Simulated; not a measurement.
# Phonons of Zn (P6_3/mmc, 2 atoms in the cell) against volume, part 2 of 3

Wanted: Grüneisen parameters and pressure coefficients of the modes of Zn (P6_3/mmc, 2 atoms in the cell).

DFT LDA, scalar-relativistic, plane waves, PAW; PAW set soft_1.

So far: The structure; A rough relaxation first; Bringing the structure to rest.

The database entry behind the starting cell differs from later determinations by our own check (about 0.3 % long), so it need not match the best structure at ambient conditions.

**4. Tight relaxation**

Phonons need small forces and stress, so the relaxation is finished with tight tolerances on 18×18×10 k points.

input.yaml

```yaml
crystal:
  lattice:
    - [2.5507972409, 0.0, 0.0]
    - [-1.2753986205, 2.2090552106, 0.0]
    - [0.0, 0.0, 4.8513053932]
  atoms:
    - { symbol: Zn, position: [0.3333333333, 0.6666666667, 0.25] }
    - { symbol: Zn, position: [0.6666666667, 0.3333333333, 0.75] }
kpoints:
  mp_grid: { grid: [18, 18, 10] }
hamiltonian:
  xc: lda
  pseudopotentials: { kind: paw, paw: { folder: soft_1 }, xc_functional: pbe }
scf:
  occupations: { method: methfessel_paxton, width: 0.2 }
output:
  forces: true
  stress: true
  eigenvalues: true
  write_density: true
  write_potential: true
  elf: true
  volumetric_format: npy
relax:
  adjacent_minimum: "off"
  f_tol: 0.001
  max_steps: 60
  cell: { stress_tol: 0.01 }
```

Started as:

```
$ dft run input.yaml --threads 4 --pin off --max-ram 10240MiB --backend cpu --events-out ev --progress --plain --runs-dir out
```

Numbers of over 12 decimals in the logs are rounded to 6 here.

Log:

```text
[...]
Crystal: 2 atoms, lattice volume = 27.336 Å³
Basis set: ecut = 420 eV, 527 PW (Γ)
Bands: 16, of which v1, the nominal top of the filled ones, is band 12 counted from 1 (11 counted from 0)
Symmetry: 24 space group operations
[...]
k-points: 222 of 3240
[...]
k-point 221: bands = [... 8 lower, 4.9333, 4.9333, 13.3245, 13.3245, 14.2162, 14.2162, 14.9224, 14.9224]
--- Relaxed structure (3 steps of the walk, 3 accepted, 1 SCFs on fresh bases) ---
[...]
cell:  # Å, volume = 27.3452 Å³
    - [2.550326, 2.886215203820872e-11, 0.0]
    - [-1.275163, 2.208647, 0.0]
    - [0.0, 0.0, 4.854661]
  atoms:
    - { symbol: Zn, position: [0.333333, 0.666667, 0.250000] }
    - { symbol: Zn, position: [0.666667, 0.333333, 0.750000] }
[key lines of the parts left out:]
SCF converged after 5 iterations
Free energy (F): -6492.532180 eV
Fermi energy:    12.238050 eV
P = ⅓ Tr σ = 0.0067 GPa (0.067 kbar)
```

Elapsed: 6.5 s, on 4 threads of Arm Neoverse V1, shared host; peak memory 0.39 GiB; 24 s of CPU time.

Little changed from the start: no atom moved by 0.005 Å and no cell edge by 0.1 %.

Numbers from this step:

```yaml
pressure: 0.006687 GPa
```

ELF in the ac plane at fractional y = 0.333, with atoms of Zn within 0.2 Å of it. It is the smooth field of the valence electrons, not physical close to the nuclei.

Values, 24 rows by 13 columns, each cell a mean:
```
0.23 0.25 0.25 0.25 0.24 0.21 0.19 0.18 0.18 0.18 0.18 0.19 0.20
0.22 0.27 0.30 0.28 0.23 0.20 0.18 0.17 0.16 0.16 0.17 0.18 0.19
0.21 0.26 0.32 0.29 0.22 0.19 0.16 0.11 0.08 0.07 0.10 0.14 0.18
0.20 0.25 0.33 0.28 0.21 0.17 0.10 0.03 0.01 0.01 0.02 0.07 0.15
0.19 0.25 0.32 0.28 0.21 0.14 0.05 0.01 0.00 0.00 0.00 0.03 0.11
0.19 0.25 0.32 0.28 0.21 0.13 0.03 0.00 0.00 0.00 0.00 0.02 0.09
0.19 0.25 0.32 0.28 0.21 0.14 0.05 0.01 0.00 0.00 0.00 0.03 0.11
0.20 0.25 0.32 0.28 0.21 0.17 0.09 0.04 0.02 0.01 0.03 0.07 0.15
0.21 0.26 0.32 0.29 0.22 0.19 0.15 0.11 0.08 0.07 0.09 0.14 0.18
0.22 0.26 0.30 0.28 0.23 0.20 0.18 0.17 0.16 0.15 0.16 0.18 0.19
0.23 0.25 0.26 0.25 0.24 0.21 0.19 0.19 0.18 0.18 0.18 0.19 0.20
0.24 0.23 0.23 0.23 0.24 0.23 0.23 0.22 0.21 0.21 0.21 0.22 0.23
0.23 0.21 0.21 0.21 0.22 0.24 0.26 0.27 0.27 0.27 0.27 0.27 0.25
0.22 0.20 0.20 0.20 0.21 0.24 0.28 0.32 0.34 0.34 0.33 0.30 0.25
0.21 0.19 0.19 0.19 0.20 0.23 0.28 0.34 0.39 0.40 0.37 0.30 0.24
0.20 0.18 0.17 0.17 0.19 0.22 0.27 0.35 0.42 0.43 0.38 0.29 0.23
0.19 0.16 0.15 0.15 0.17 0.21 0.26 0.34 0.42 0.45 0.38 0.28 0.22
0.19 0.15 0.14 0.14 0.17 0.20 0.26 0.34 0.42 0.45 0.38 0.27 0.22
0.19 0.16 0.15 0.15 0.17 0.21 0.26 0.34 0.42 0.45 0.38 0.28 0.22
0.20 0.18 0.17 0.17 0.19 0.22 0.27 0.35 0.42 0.44 0.38 0.29 0.23
0.21 0.19 0.19 0.19 0.20 0.23 0.28 0.35 0.39 0.40 0.37 0.30 0.24
0.22 0.20 0.19 0.20 0.21 0.24 0.28 0.32 0.34 0.34 0.33 0.30 0.25
0.23 0.21 0.21 0.21 0.22 0.25 0.27 0.28 0.28 0.28 0.28 0.27 0.26
0.24 0.23 0.22 0.23 0.24 0.24 0.23 0.21 0.21 0.20 0.21 0.22 0.24
```
Columns run along a (2.6 Å), rows up along c (4.9 Å). Atoms in or near the plane, at fractional coordinates: Zn at (0.67, 0.75).

Electrostatic potential energy in the ac plane at fractional y = 0.333, with atoms of Zn within 0.2 Å of it. With pseudopotentials it is smooth inside the atoms' cores, unlike the true potential.

Values in eV, 24 rows by 13 columns, each cell a mean:
```
 12  13  13  13  13  12  11   9   7   7   8  10  12
 11  12  13  13  12  10   4  -4  -9 -10  -6   1   8
  8  12  12  12  10   2 -11 -23 -30 -31 -26 -15  -2
  2  10  11  11   6  -9 -26 -39 -47 -48 -43 -30 -14
 -4   9  11  10   1 -17 -35 -52 -55 -55 -55 -41 -23
 -6   8  10  10   0 -20 -39 -55 -55 -55 -55 -45 -26
 -4   9  11  10   1 -17 -35 -52 -55 -55 -53 -41 -23
  2  10  11  11   6  -9 -26 -40 -49 -50 -43 -31 -15
  8  12  12  12  10   1 -12 -23 -30 -31 -26 -16  -3
 11  12  13  13  12   9   2  -5 -10 -11  -7   0   7
 12  13  13  13  13  12  10   8   5   5   7  10  11
 13  13  13  13  13  13  12  12  12  11  12  12  12
 12  12  12  12  12  12  13  13  13  13  13  13  13
 11  10   9  10  11  12  12  13  13  13  13  13  12
  8   5   3   3   6   9  11  12  13  13  13  12  11
  2  -4  -7  -6  -1   5  10  12  13  13  12  11   8
 -4 -11 -15 -13  -7   1   8  11  12  12  12  11   5
 -6 -14 -18 -16 -10  -1   7  11  12  12  11  10   4
 -4 -12 -15 -14  -7   1   8  11  12  12  12  11   5
  2  -5  -8  -6  -1   5  10  12  13  13  12  11   8
  8   4   2   3   6   9  11  12  13  13  13  12  11
 11  10  10  10  11  12  12  13  13  13  13  13  12
 12  12  12  12  12  13  13  13  13  13  13  13  13
 13  13  13  13  13  13  12  12  12  12  12  12  13
```
Columns run along a (2.6 Å; values clipped at the 3rd and 97th percentile), rows up along c (4.9 Å). Atoms in or near the plane, at fractional coordinates: Zn at (0.67, 0.75).

Valence density in the ac plane at fractional y = 0.333, with atoms of Zn within 0.2 Å of it. It is the smooth field of the valence electrons, not physical close to the nuclei.

Ten steps, logarithmic in the rise over the least value, from '_' (0 e/Å³) to '@' (39 e/Å³):
```
__________________________
______________..........__
__________....::----::....
..________..::==++++==--..
..______..::==**%%%%##==::
..______..::==##@@@@%%++--
..______..::==##@@@@%%++::
..______....--++####**==::
__________..::--====--::..
____________....::::....__
________________......____
__________________________
__________________________
__________________________
__________________________
__........________________
............______________
..::::::....____________..
..::::::....____________..
....::::....____________..
..........________________
__________________________
__________________________
__________________________
__________________________
```
Columns run along a (2.6 Å), rows up along c (4.9 Å). Atoms in or near the plane, at fractional coordinates: Zn at (0.67, 0.75).

The forces vanish by symmetry and the pressure is 0.007 GPa, within the tolerances set. The cell now holds 13.67 Å³/atom.

**5. Modes at rest**

Phonons follow from the second derivative of the energy, found here by linear response.

The modes at rest are the reference of the series.

input.yaml, the sections that differ from step 4:

```yaml
crystal:
  lattice:
    - [2.5503256015, 0.0, 0.0]
    - [-1.2751628008, 2.2086467588, 0.0]
    - [0.0, 0.0, 4.8546609067]
  atoms:
    - { symbol: Zn, position: [0.3333333333, 0.6666666667, 0.25] }
    - { symbol: Zn, position: [0.6666666667, 0.3333333333, 0.75] }
output:
  eigenvalues: true
phonons:
  method: dfpt
# kpoints, hamiltonian, scf: as in step 4
# relax: removed
```

Log:

```text
zone centre: on kpoints.mp_grid the ground state, and the responses unless they are solved on pairs of k-points, stand on 546 of the mesh's 3240 k-points, reduced under 4 symmetry operations, with k and −k counted as one. Each operation leaves every solved displacement unchanged or reverses it
[...]
Crystal: 2 atoms, lattice volume = 27.345 Å³
Basis set: ecut = 420 eV, 527 PW (Γ), exchange–correlation on 36×36×72 points (8 copies of the dense FFT grid, shifted against one another)
Bands: 16, of which v1, the nominal top of the filled ones, is band 12 counted from 1 (11 counted from 0)
Symmetry: 24 space group operations
k-points: 546 of 3240 (irreducible under 4 space group operations, time reversal used)
[...]
SCF iter   1: F=—  HF=-6492.859745 eV  |F-HF|=—  |Δ(HF+E_count)|=         —  Δρ=7.34e-2  dr2=1.05e0  ethr=3.10e-3  ⟨swp⟩=5.7  Hψ=52180  notcnv=0
[...]
SCF iter   8: F=-6492.532181 eV  HF=-6492.532181 eV  |F-HF|=0.00e0  |Δ(HF+E_count)|=  2.13e-10  S|Δr|=    0.00e0  Δρ=1.43e-7  dr2=1.92e-12  ethr=1.00e-12  ⟨swp⟩=5.6  Hψ=53562  notcnv=0
SCF 1 converged in 8 iterations: F = -6492.532181 eV  dr2 = 1.92e-12
[...]
DFPT response loops at Γ: preconditioner auto → Kerker (q_TF=auto, 2.670 Å⁻¹) (partly filled bands, converged f_vac=0.000); β = 1.00, the filter's whole step (`scf.mixing.beta` (0.50) is not read by the response loops under this deck's `scf.mixing.preconditioner`; to damp them name `kerker` or `kerker_dos`, under which they read `scf.mixing.beta`, and type it under 1.00, their step now; both keys bind the ground state too); Broyden in place of MSR1
SCF converged after 8 iterations
[...]
Free energy (F): -6492.532181 eV
[...]
Internal energy: -6492.532565 eV  (E = F + TS)
E sigma→0 (E₀):  -6492.532277 eV
Entropy (-TS):   0.000385 eV (0.192 meV/atom)
Fermi energy:    12.238050 eV
[...]
--- Band table (eV; the first three rows and the last of 546) ---
  k-point 0: bands = [... 8 lower, 4.7322, 4.9584, 4.9584, 7.9816, 8.9664, 25.7818, 29.7827, 31.4401]
  k-point 1: bands = [... 8 lower, 4.7396, 4.9543, 4.9543, 7.1343, 9.9547, 24.6860, 30.9204, 31.5039]
  k-point 2: bands = [... 8 lower, 4.7602, 4.9421, 4.9421, 6.0863, 11.4327, 22.7180, 31.6923, 31.6923]
  k-point 545: bands = [... 8 lower, 5.0112, 5.0112, 9.4044, 9.4044, 16.6186, 16.6186, 18.2915, 18.2915]
--- Phonons (Γ-DFPT): 2 representative perturbations + reference, on 546 of 3240 k-points (Σ response iterations 7) ---
  k mesh reduced under 4 symmetry operations, with k and −k counted as one. Each operation leaves every solved displacement unchanged or reverses it
  ASR residual: 5.687e-5 → 0.000e0 eV/Å²; symmetrization residual: 2.119e-10 eV/Å²
  ASR residual per site (eV/Å²): 5.69e-5 5.69e-5
  Γ frequencies (cm⁻¹): 0.00 0.00 0.00 74.76 74.76 141.67
  non-analytic LO–TO correction: not included (Born effective charges unavailable; polar crystals: no LO–TO splitting at Γ)
```

The job ended after 19 s (4 threads; peak memory 1.1 GiB; 70 s of CPU time).

The column dr2 measures how far the density is from self-consistency, as an energy; F and HF (Harris–Foulkes) agree once it is small.

Numbers from this step:

| Item | Value |
| --- | --- |
| sum-rule residual before enforcement | 5.69e-5 eV/Å² |
| point group | 6/mmm |
| highest optical mode at the zone centre (no LO-TO term) | 141.7 cm⁻¹ |
| lowest optical zone-centre mode | 74.76 cm⁻¹ |

Patterns of degenerate modes are one choice out of their space. Modes at Γ:

```csv
mode,frequency (cm⁻¹),symmetry
1,0.0,acoustic
2,0.0,acoustic
3,0.0,acoustic
4,74.8,E2g
5,74.8,E2g
6,141.7,B1g
```

Displacements in mode 5 (74.8 cm⁻¹), the largest set to 1:
```
Zn1  0.00  1.00  0.00
Zn2  0.00 -1.00  0.00
```

Displacements in mode 6 (141.7 cm⁻¹), the largest set to 1:
```
Zn1  0.00  0.00  1.00
Zn2  0.00  0.00 -1.00
```

Before it was imposed, the acoustic sum rule was missed by 5.7e-5 eV/Å². Small misses are needed for a sound result but don't prove that mesh and cutoff are converged. The lowest optical mode is real, 74.8 cm⁻¹.

**6. A member of the series: 1.06 times the volume at rest**

The cell is set to 1.06 times the volume at rest, and shape and atoms relax at that volume.

input.yaml, the sections that differ from step 5:

```yaml
crystal:
  lattice:
    - [2.5862237769, 0.0, 0.0]
    - [-1.2931118885, 2.2397354907, 0.0]
    - [0.0, 0.0, 5.0040751866]
  atoms:
    - { symbol: Zn, position: [0.3333333333, 0.6666666667, 0.25] }
    - { symbol: Zn, position: [0.6666666667, 0.3333333333, 0.75] }
output:
  forces: true
  stress: true
  eigenvalues: true
relax:
  adjacent_minimum: "off"
  f_tol: 0.001
  max_steps: 60
  cell: { stress_tol: 0.01, fix: [volume] }
# kpoints, hamiltonian, scf: as in step 5
# phonons: removed
```

Log:

```text
[...]
Crystal: 2 atoms, lattice volume = 28.986 Å³
Basis set: ecut = 420 eV, 587 PW (Γ)
Bands: 16, of which v1, the nominal top of the filled ones, is band 12 counted from 1 (11 counted from 0)
Symmetry: 24 space group operations
[...]
k-points: 222 of 3240
[...]
--- Relaxed structure (3 steps of the walk, 3 accepted, 1 SCFs on fresh bases) ---
[...]
cell:  # Å, volume = 28.9859 Å³
    - [2.579344, 2.879072571266391e-11, 0]
    - [-1.289672, 2.233777, -1.1054628900955484e-19]
    - [0, -2.469853891712035e-19, 5.030806]
  atoms:
    - { symbol: Zn, position: [0.333333, 0.666667, 0.25] }
    - { symbol: Zn, position: [0.666667, 0.333333, 0.750000] }
[key lines of the parts left out:]
SCF converged after 6 iterations
Free energy (F): -6492.507557 eV
Fermi energy:    11.222633 eV
P = ⅓ Tr σ = -4.5236 GPa (-45.236 kbar)
```

The job ended after 6.8 s (4 threads; peak memory 0.39 GiB).

Relaxation path:

| step | energy less that of the first step (eV) | largest force component (eV/Å) | pressure (GPa) | volume (Å³) |
| --- | --- | --- | --- | --- |
| 1 | 0.0000 | 0.0000 | -4.79 | 28.99 |
| 2 | -0.0003 | 0.0000 | -4.66 | 28.99 |
| 3 | -0.0005 | 0.0000 | -4.53 | 28.99 |
| 4* | -0.0004 | 0.0000 | -4.52 | 28.99 |

Relaxation steps marked * repeat the geometry before them on a plane-wave basis chosen anew for their cell, so energy and pressure can jump there.

The run keeps the 24 symmetry operations that it works with, so distortions that break them were not tested.

```
conventional cell, symmetrised  before  after  change
                         a (Å)   2.586  2.579  -0.3 %
                         b (Å)   2.586  2.579  -0.3 %
                         c (Å)   5.004  5.031  +0.5 %
              volume (Å³/atom)   14.49  14.49  -0.0 %
```

Final coordinates:

```xyz
2
Lattice="2.5793 0.0000 0.0000 -1.2897 2.2338 0.0000 0.0000 0.0000 5.0308" Properties=species:S:1:pos:R:3 pbc="T T T"
Zn    0.0000    1.4892    1.2577
Zn    1.2897    0.7446    3.7731
```

This step gave:

```
pressure        : -4.524 GPa
volume per atom : 14.49 Å³
```

The forces vanish by symmetry, at a pressure of -4.52 GPa.

**7. Zone-centre modes of the member: 1.06 times the volume at rest**

The zone-centre modes follow for 1.06 times the volume at rest.

input.yaml, the sections that differ from step 6:

```yaml
crystal:
  lattice:
    - [2.579343647, 0.0, 0.0]
    - [-1.2896718235, 2.2337771234, 0.0]
    - [0.0, 0.0, 5.0308064868]
  atoms:
    - { symbol: Zn, position: [0.3333333333, 0.6666666667, 0.25] }
    - { symbol: Zn, position: [0.6666666667, 0.3333333333, 0.75] }
output:
  eigenvalues: true
phonons:
  method: dfpt
# kpoints, hamiltonian, scf: as in step 6
# relax: removed
```

Log:

```text
[...]
Crystal: 2 atoms, lattice volume = 28.986 Å³
Basis set: ecut = 420 eV, 599 PW (Γ), exchange–correlation on 36×36×72 points (8 copies of the dense FFT grid, shifted against one another)
Bands: 16, of which v1, the nominal top of the filled ones, is band 12 counted from 1 (11 counted from 0)
Symmetry: 24 space group operations
k-points: 546 of 3240 (irreducible under 4 space group operations, time reversal used)
[...]
SCF iter   1: F=—  HF=-6492.804872 eV  |F-HF|=—  |Δ(HF+E_count)|=         —  Δρ=6.72e-2  dr2=9.55e-1  ethr=3.10e-3  ⟨swp⟩=5.8  Hψ=51423  notcnv=0
[...]
SCF iter   8: F=-6492.507558 eV  HF=-6492.507558 eV  |F-HF|=0.00e0  |Δ(HF+E_count)|=  4.80e-10  S|Δr|=    0.00e0  Δρ=1.71e-7  dr2=2.58e-12  ethr=1.00e-12  ⟨swp⟩=5.6  Hψ=53697  notcnv=0
SCF 1 converged in 8 iterations: F = -6492.507558 eV  dr2 = 2.58e-12
[...]
SCF converged after 8 iterations
[...]
Free energy (F): -6492.507558 eV
[...]
Internal energy: -6492.508010 eV  (E = F + TS)
E sigma→0 (E₀):  -6492.507671 eV
Entropy (-TS):   0.000452 eV (0.226 meV/atom)
Fermi energy:    11.222633 eV
[...]
--- Band table (eV; the first three rows and the last of 546) ---
  k-point 0: bands = [... 8 lower, 3.9281, 4.1072, 4.1072, 7.2618, 7.7082, 23.5538, 27.5883, 30.2154]
  k-point 1: bands = [... 8 lower, 3.9337, 4.1038, 4.1038, 6.3011, 8.8000, 22.5668, 28.6466, 30.2732]
  k-point 2: bands = [... 8 lower, 3.9494, 4.0936, 4.0936, 5.2944, 10.2059, 20.7499, 30.4438, 30.4438]
  k-point 545: bands = [... 8 lower, 4.1484, 4.1484, 8.6002, 8.6002, 15.6369, 15.6369, 17.2729, 17.2729]
[...]
ASR residual: 2.765e-5 → 0.000e0 eV/Å²; symmetrization residual: 2.279e-13 eV/Å²
  ASR residual per site (eV/Å²): 2.76e-5 2.76e-5
  Γ frequencies (cm⁻¹): 0.00 0.00 0.00 64.35 64.35 113.92
[...]
```

The job ended after 19 s (4 threads; peak memory 1.1 GiB; 70 s of CPU time).

Numbers from this step:

| Item | Value |
| --- | --- |
| sum-rule residual before enforcement | 2.76e-5 eV/Å² |
| highest optical mode at the zone centre (no LO-TO term) | 113.9 cm⁻¹ |
| lowest optical zone-centre mode | 64.35 cm⁻¹ |

Patterns of degenerate modes are one choice out of their space. Modes at Γ:

```
mode  frequency (cm⁻¹)  symmetry
   1               0.0  acoustic
   2               0.0  acoustic
   3               0.0  acoustic
   4              64.3       E2g
   5              64.3       E2g
   6             113.9       B1g
```

Displacements in mode 5 (64.3 cm⁻¹), the largest set to 1:
```
Zn1  0.00  1.00  0.00
Zn2  0.00 -1.00  0.00
```

Displacements in mode 6 (113.9 cm⁻¹), the largest set to 1:
```
Zn1  0.00  0.00  1.00
Zn2  0.00  0.00 -1.00
```

The lowest optical mode is real, 64.3 cm⁻¹, and the highest lies at 113.9 cm⁻¹.

For the highest optical mode at the zone centre (no LO-TO term), step 5 gave 142 cm⁻¹; this run, with volume ratio 1.06, gives 114 cm⁻¹ (-20 %).

**8. A member of the series: 0.9 times the volume at rest**

The cell is set to 0.9 times the volume at rest, and shape and atoms relax at that volume.

input.yaml, the sections that differ from step 7:

```yaml
crystal:
  lattice:
    - [2.4893566451, 0.0, 0.0]
    - [-1.2446783225, 2.1558460937, 0.0]
    - [0.0, 0.0, 4.5858350333]
  atoms:
    - { symbol: Zn, position: [0.3333333333, 0.6666666667, 0.25] }
    - { symbol: Zn, position: [0.6666666667, 0.3333333333, 0.75] }
output:
  forces: true
  stress: true
  eigenvalues: true
relax:
  adjacent_minimum: "off"
  f_tol: 0.001
  max_steps: 60
  cell: { stress_tol: 0.01, fix: [volume] }
# kpoints, hamiltonian, scf: as in step 7
# phonons: removed
```

Log:

```text
[...]
Crystal: 2 atoms, lattice volume = 24.611 Å³
Basis set: ecut = 420 eV, 477 PW (Γ)
Bands: 16, of which v1, the nominal top of the filled ones, is band 12 counted from 1 (11 counted from 0)
Symmetry: 24 space group operations
[...]
k-points: 222 of 3240
[...]
k-point 221: bands = [... 8 lower, 6.6521, 6.6521, 14.4493, 14.4493, 15.7804, 15.7804, 16.5037, 16.5037]
--- Relaxed structure (9 steps of the walk, 8 accepted, 2 SCFs on fresh bases) ---
[...]
cell:  # Å, volume = 24.6107 Å³
    - [2.569941, -2.9801927633866e-11, 0]
    - [-1.284970, 2.225634, 0]
    - [0, 0, 4.302754]
  atoms:
    - { symbol: Zn, position: [0.333333, 0.666667, 0.25] }
    - { symbol: Zn, position: [0.666667, 0.333333, 0.750000] }
[key lines of the parts left out:]
SCF converged after 5 iterations
Free energy (F): -6492.448296 eV
Fermi energy:    14.254275 eV
P = ⅓ Tr σ = 10.3655 GPa (103.655 kbar)
```

It took 16 s on 4 threads; peak memory 0.38 GiB.

[end of part 2 of 3]

[Logs are printed without paths, hosts, clocks, repeated set-up lines and the standing remarks that a program may print on its own settings, such as how far it seeks lower states.]

[Hosts, paths, dates, database ids (printed as entryN), source tags and the programs' standing remarks are cut or masked in the printed files.]
